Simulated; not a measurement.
# HfTe2 monolayer (2H): modes against biaxial strain in the plane of the sheet, part 3 of 3

Wanted: the shifts of the zone-centre modes of HfTe2 monolayer (2H) with strain.

DFT LDA, scalar-relativistic, plane waves, PAW; PAW set soft_1.

So far, highest optical mode at the zone centre (no LO-TO term) (cm⁻¹): step 4 (zone-centre response at rest) 183; step 6 (strain 1 %) 179.

## Step 7: A member of the series: biaxial strain of +5 % in the plane of the sheet

The cell takes a biaxial strain of +5 % in the plane of the sheet. The cell is held, and the atoms relax in it.

input.yaml reads:

```yaml
crystal:
  lattice:
    - [3.9920169356, 0.0, 0.0]
    - [-1.9960084678, 3.4571880785, 0.0]
    - [0.0, 0.0, 31.0]
  atoms:
    - { symbol: Hf, position: [0.3333333333, 0.6666666667, 0.3225806452] }
    - { symbol: Te, position: [0.6666666667, 0.3333333333, 0.3802944579] }
    - { symbol: Te, position: [0.6666666667, 0.3333333333, 0.2648668325] }
  periodic: [true, true, false]
kpoints:
  mp_grid: { grid: [12, 12, 1] }
hamiltonian:
  xc: lda
  pseudopotentials: { kind: paw, paw: { folder: soft_1 }, xc_functional: pbe }
scf:
  occupations: { method: gaussian, width: 0.02 }
output:
  forces: true
  stress: true
  eigenvalues: true
relax:
  adjacent_minimum: "off"
  f_tol: 0.001
  max_steps: 60
```

Run with:

```
> dft run input.yaml --threads 4 --pin off --max-ram 16384MiB --backend cpu --events-out ev --progress --plain --runs-dir out
```

Numbers of over 12 decimals in the logs are rounded to 6 here.

Log:

```text
[...]
Crystal: 3 atoms, lattice volume = 427.836 Å³
Basis set: ecut = 420 eV, 8419 PW (Γ)
Bands: 35, of which v1, the nominal top of the filled ones, is band 29 counted from 1 (28 counted from 0)
Symmetry: 12 space group operations
[...]
k-points: 19 of 144 (time reversal used)
[...]
--- Relaxed structure (4 steps of the walk, 3 accepted, 0 SCFs on fresh bases) ---
  F+E_penalty+E_count = -29133.69102483 eV   max|allowed force component| = 3.111e-5 eV/Å
  cell:  # Å, volume = 427.8358 Å³
    - [3.992017, 0.0, 0.0]
    - [-1.996008, 3.457188, 0.0]
    - [0.0, 0.0, 31.0]
  atoms:
    - { symbol: Hf, position: [0.333333, 0.666667, 0.3225806452] }
    - { symbol: Te, position: [0.666667, 0.333333, 0.379990] }
    - { symbol: Te, position: [0.666667, 0.333333, 0.265171] }
[key lines of the parts left out:]
SCF converged after 4 iterations
Free energy (F): -29133.691025 eV
Fermi energy:    -5.699955 eV
P = ½ c Tr σ = -3.7005 N/m
```

Elapsed: 23 s, on 4 threads of Arm Neoverse V2, shared host; peak memory 0.79 GiB; 87 s of CPU time.

Step by step:

| step | energy less that of the first step (eV) | largest force component (eV/Å) |
| --- | --- | --- |
| 1 | 0.0000 | 0.1074 |
| 2 | 0.0027 | 0.2091 |
| 3 | -0.0010 | 0.0024 |
| 4 | -0.0010 | 0.0000 |

Relaxation step 2 was tried and not accepted.

Forces are held to the 12 operations that the run works with; a distortion that breaks them can't arise in this run.

Final coordinates:

```xyz
3
Lattice="3.9920 0.0000 0.0000 -1.9960 3.4572 0.0000 0.0000 0.0000 31.0000" Properties=species:S:1:pos:R:3
Hf    0.0000    2.3048   10.0000
Te    1.9960    1.1524   11.7797
Te    1.9960    1.1524    8.2203
```

This step gave:

* gap on the k-mesh: 0.4558 eV
* area per atom: 4.6 Å²

The largest force component left is 0.031 meV/Å.

## Step 8: Modes of this member: biaxial strain of +5 % in the plane of the sheet

The zone-centre modes follow for biaxial strain of +5 % in the plane of the sheet.

input.yaml, the sections that differ from step 7:

```yaml
crystal:
  lattice:
    - [3.9920169356, 0.0, 0.0]
    - [-1.9960084678, 3.4571880785, 0.0]
    - [0.0, 0.0, 31.0]
  atoms:
    - { symbol: Hf, position: [0.3333333333, 0.6666666667, 0.3225806452] }
    - { symbol: Te, position: [0.6666666667, 0.3333333333, 0.3799902737] }
    - { symbol: Te, position: [0.6666666667, 0.3333333333, 0.2651710167] }
  periodic: [true, true, false]
scf:
  occupations: { method: fixed }
output:
  eigenvalues: true
phonons:
  method: dfpt
# kpoints, hamiltonian: as in step 7
# relax: removed
```

Log:

```text
[...]
Crystal: 3 atoms, lattice volume = 427.836 Å³
Basis set: ecut = 420 eV, 8419 PW (Γ), exchange–correlation on 54×54×432 points (8 copies of the dense FFT grid, shifted against one another)
Bands: 35, of which v1, the nominal top of the filled ones, is band 29 counted from 1 (28 counted from 0)
Symmetry: 12 space group operations
[...]
k-point 2: bands = [... 25 lower, -7.0259, -6.8689, -6.4729, -6.0034, -4.6547, -2.7897, -2.7678, -2.6793, ... 2 higher]
  k-point 42: bands = [... 25 lower, -8.3988, -7.8009, -7.5833, -6.1691, -4.9830, -3.1906, -2.7353, -2.1194, ... 2 higher]
[...]
ASR residual: 3.645e-4 → 0.000e0 eV/Å²; symmetrization residual: 9.119e-5 eV/Å²
[...]
ASR residual per site (eV/Å²): 4.23e-5 1.66e-4 3.64e-4
  Γ frequencies (cm⁻¹): 0.00 0.00 0.00 39.73 39.73 130.25 130.25 156.63 162.38
[...]
[key lines of the parts left out:]
SCF converged after 11 iterations
Free energy (F): -29133.691008 eV
Fermi energy:    -5.927865 eV
```

The job ended after 2.1 min (4 threads; peak memory 2.1 GiB; 8.2 min of CPU time).

Numbers from this step:

| Item | Value |
| --- | --- |
| sum-rule residual before enforcement | 3.64e-4 eV/Å² |
| highest optical mode at the zone centre (no LO-TO term) | 162.4 cm⁻¹ |
| lowest optical zone-centre mode | 39.73 cm⁻¹ |

Without the LO-TO term. Patterns of degenerate modes are one choice out of their space. Modes at Γ, with each element's share of the kinetic energy:

| mode | frequency (cm⁻¹) | symmetry | Hf % | Te % |
| --- | --- | --- | --- | --- |
| 1 | 0.0 | acoustic | 41 | 59 |
| 2 | 0.0 | acoustic | 41 | 59 |
| 3 | 0.0 | acoustic | 41 | 59 |
| 4 | 39.7 | E'' | 0 | 100 |
| 5 | 39.7 | E'' | 0 | 100 |
| 6 | 130.2 | E' | 59 | 41 |
| 7 | 130.2 | E' | 59 | 41 |
| 8 | 156.6 | A1' | 0 | 100 |
| 9 | 162.4 | A2'' | 59 | 41 |

Displacements in mode 4 (39.7 cm⁻¹), the largest set to 1:
```
Hf1  0.00  0.00  0.00
Te2  0.31  1.00  0.00
Te3 -0.31 -1.00  0.00
```

Displacements in mode 9 (162.4 cm⁻¹), the largest set to 1:
```
Hf1  0.00  0.00  1.00
Te2  0.00  0.00 -0.70
Te3  0.00  0.00 -0.70
```

The lowest optical mode is real, 39.7 cm⁻¹, and the highest lies at 162.4 cm⁻¹.

Between step 4 and this run (occupations fixed and strain 5 %) the value for the highest optical mode at the zone centre (no LO-TO term) moves from 183 cm⁻¹ to 162 cm⁻¹ (-11 %).

## Step 9: All members side by side

The members are set side by side, also those not shown above.

Energies are extrapolated to zero smearing, and E0 is that at rest; members with a gap under 0.05 eV are left out; the cell is clamped and the atoms are relaxed. State of the crystal along the series:

| strain (%) | E - E0 (meV/atom) | gap on mesh (eV) |
| --- | --- | --- |
| 0 | 0 | 0.1095 |
| 1 | 2.248 | 0.217 |
| 2 | 8.842 | 0.3177 |
| 3 | 19.58 | 0.412 |
| 4 | 34.24 | 0.4532 |
| 5 | 52.67 | 0.4558 |

Optical modes are counted from below at rest and tracked from member to member by their patterns, and modes that stay within 0.3 cm⁻¹ of each other stand once; labels, where given, are those at rest; members with a gap under 0.05 eV are left out; the cell is clamped and the atoms are relaxed. Optical modes along the series:

| strain (%) | optical mode 1 E'' (cm⁻¹) | optical mode 2 E' (cm⁻¹) | optical mode 3 A1' (cm⁻¹) | optical mode 4 A2'' (cm⁻¹) |
| --- | --- | --- | --- | --- |
| 0 | 59.87 | 124.2 | 160.3 | 183 |
| 1 | 57.18 | 127.9 | 159.5 | 179.4 |
| 2 | 53.92 | 129.9 | 158.8 | 175.5 |
| 3 | 50.01 | 130.8 | 158 | 171.3 |
| 4 | 45.36 | 130.8 | 157.3 | 167 |
| 5 | 39.73 | 130.2 | 156.6 | 162.4 |

## Step 10: Results

* members: 6
* highest optical mode at the zone centre (no LO-TO term), at rest: 183.0 cm⁻¹

The gap on the mesh falls to 0.11 eV within the series. At strain (%) -3, -2 and -1 the gap on the mesh is under 0.05 eV, where mesh and smearing no longer suit, so these members are left out. These are harmonic frequencies at zero temperature: anharmonic shifts, linewidths and thermal expansion are left out. Spin-orbit coupling is left out, which can matter for the heavy elements here. The starting cell was built on a prototype and not taken from a measurement. The PAW files were made for PBE; the program adapts parts of them to the functional of the run, but their partial waves stay those of PBE, an approximation that was not tested in this session. Only the zone centre was solved, so an instability at another wavevector cannot show here. In a sheet the LO-TO splitting vanishes at the zone centre, so no such term is missing here.

[Logs are printed without paths, hosts, clocks, repeated set-up lines and the standing remarks that a program may print on its own settings, such as how far it seeks lower states.]

[Hosts, paths, dates, database ids (printed as entryN), source tags and the programs' standing remarks are cut or masked in the printed files.]
